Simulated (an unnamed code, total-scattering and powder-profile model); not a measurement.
## What does this PDF say?

The sample is crystalline Mg2V2Bi. G(r) = 4πr[ρ(r) − ρ₀] is calculated in real space: each pair gives a Gaussian of variance (Ui + Uj)(1 − δ₂/r² + Qbroad²r²) and weight bi bj/⟨b⟩², damped by exp(−(Qdamp r)²/2) and cut at Qmax. Settings: neutron weights, Uiso Bi 0.006, V 0.0107, Mg 0.0141 Å², Qmax 35 Å⁻¹, Qdamp 0.017 Å⁻¹, Qbroad 0.01 Å⁻¹, δ₂ 0 Å², r up to 15.0 Å.

r (Å), G (Å⁻²) and a bar:
```
     0.90      -0.54 ##########
     1.05      -0.64 ##########
     1.35      -0.82 ##########
     1.50      -0.91 #########
     1.65      -0.99 #########
     1.95      -1.18 #########
     2.10      -1.27 #########
     2.40      -1.43 ########
     2.55      -1.33 #########
     2.70      -0.62 ##########
     3.00      -0.44 ##########
     3.15      -1.59 ########
     3.30      -1.69 ########
     3.60       5.01 ####################
     3.75       4.93 ####################
     3.90       0.97 #############
     4.20       2.37 ###############
     4.35      -1.41 ########
     4.65      -2.88 ######
     4.80      -2.98 ######
     4.95      -3.28 #####
     5.25      -2.09 #######
     5.40       3.64 ##################
     5.55       7.72 #########################
     5.85       1.48 ##############
     6.00      -1.32 #########
     6.15      -2.93 ######
     6.45      -1.64 ########
     6.60       1.29 #############
     6.90       3.28 #################
     7.05      -0.69 ##########
     7.20      -2.37 #######
     7.50      -3.25 #####
     7.65      -4.40 ###
     7.80      -3.71 ####
     8.10       3.10 #################
     8.25       1.39 ##############
     8.40      -1.40 ########
     8.70      -1.72 ########
     8.85       6.12 ######################
     9.00      10.20 ##############################
     9.30       3.55 ##################
     9.45      -2.13 #######
     9.75      -5.99 
     9.90      -5.39 #
    10.05      -2.37 #######
    10.35      -0.56 ##########
    10.50      -1.66 ########
    10.65       3.64 ##################
    10.95       2.03 ###############
    11.10      -1.54 ########
    11.25      -4.31 ###
    11.55      -0.03 ###########
    11.70       1.73 ##############
    12.00      -1.28 #########
    12.15       2.78 ################
    12.30       1.92 ###############
    12.60      -1.68 ########
    12.75      -1.78 ########
    12.90       0.59 ############
    13.20      -3.13 #####
    13.35      -1.00 #########
    13.50       6.81 ########################
    13.80       3.42 #################
    13.95      -2.27 #######
    14.25      -1.26 #########
    14.40      -0.59 ##########
    14.55      -2.00 #######
    14.85      -2.07 #######
    15.00      -3.71 ####
```

**Question.** Assign the peaks at low r and give the coordination.

| maximum (Å) | G (Å⁻²) | heaviest pairs near it |
| --- | --- | --- |
| 2.87 | 0.3 | Mg–Mg 2.926 Å, 4 per Mg on average |
| 3.67 | 6.0 | Bi–Mg 3.673 Å, 8 per Bi on average |
| 4.13 | 3.2 | Bi–Bi 4.138 Å, 4 per Bi on average; Mg–Mg 4.138 Å, 4 per Mg on average |

Weights bi bj/⟨b⟩² an atom pair: Bi–Bi 5.31, Bi–V -0.24, Bi–Mg 3.34, V–V 0.01, V–Mg -0.15, Mg–Mg 2.11.

Pairs of V with the other elements have negative weight and lower G where they fall. Further pairs under 3.3 Å, not among the heaviest above: V–V 1.737 Å, 1 per V; V–Mg 2.995 Å, 4 per V; Bi–V 3.052 Å, 8 per Bi.

Below the shortest distance G follows −4πρ₀r with ρ₀ = 0.0481 Å⁻³, a slope of -0.605 Å⁻³. The cut at Qmax adds ripples of period 2π/Qmax = 0.18 Å.

The structure:

Space group I4/mmm (no. 139), a = 4.1384 Å, c = 12.1375 Å.

| site | atom | x | y | z |
| --- | --- | --- | --- | --- |
| 2a | Bi | 0 | 0 | 0 |
| 4e | V | 1/2 | 1/2 | 0.0716 |
| 4d | Mg | 1/2 | 0 | 1/4 |

The structure is made up (other elements in a known structure type) and was relaxed with DFT (PBEsol) in that symmetry; it need not be stable.

The run (unnamed code, cell relaxation, PBEsol, spin-polarised, Mg2V2Bi, 5 atoms, k-mesh 9×9×9, cutoff 420 eV) took 1.8 min on 4 threads of Intel Xeon 6975P-C (Granite Rapids), shared host.

[Logs are printed without paths, hosts, clocks, repeated set-up lines and the standing remarks that a program may print on its own settings, such as how far it seeks lower states.]

[A formula made up here can match a known compound.]
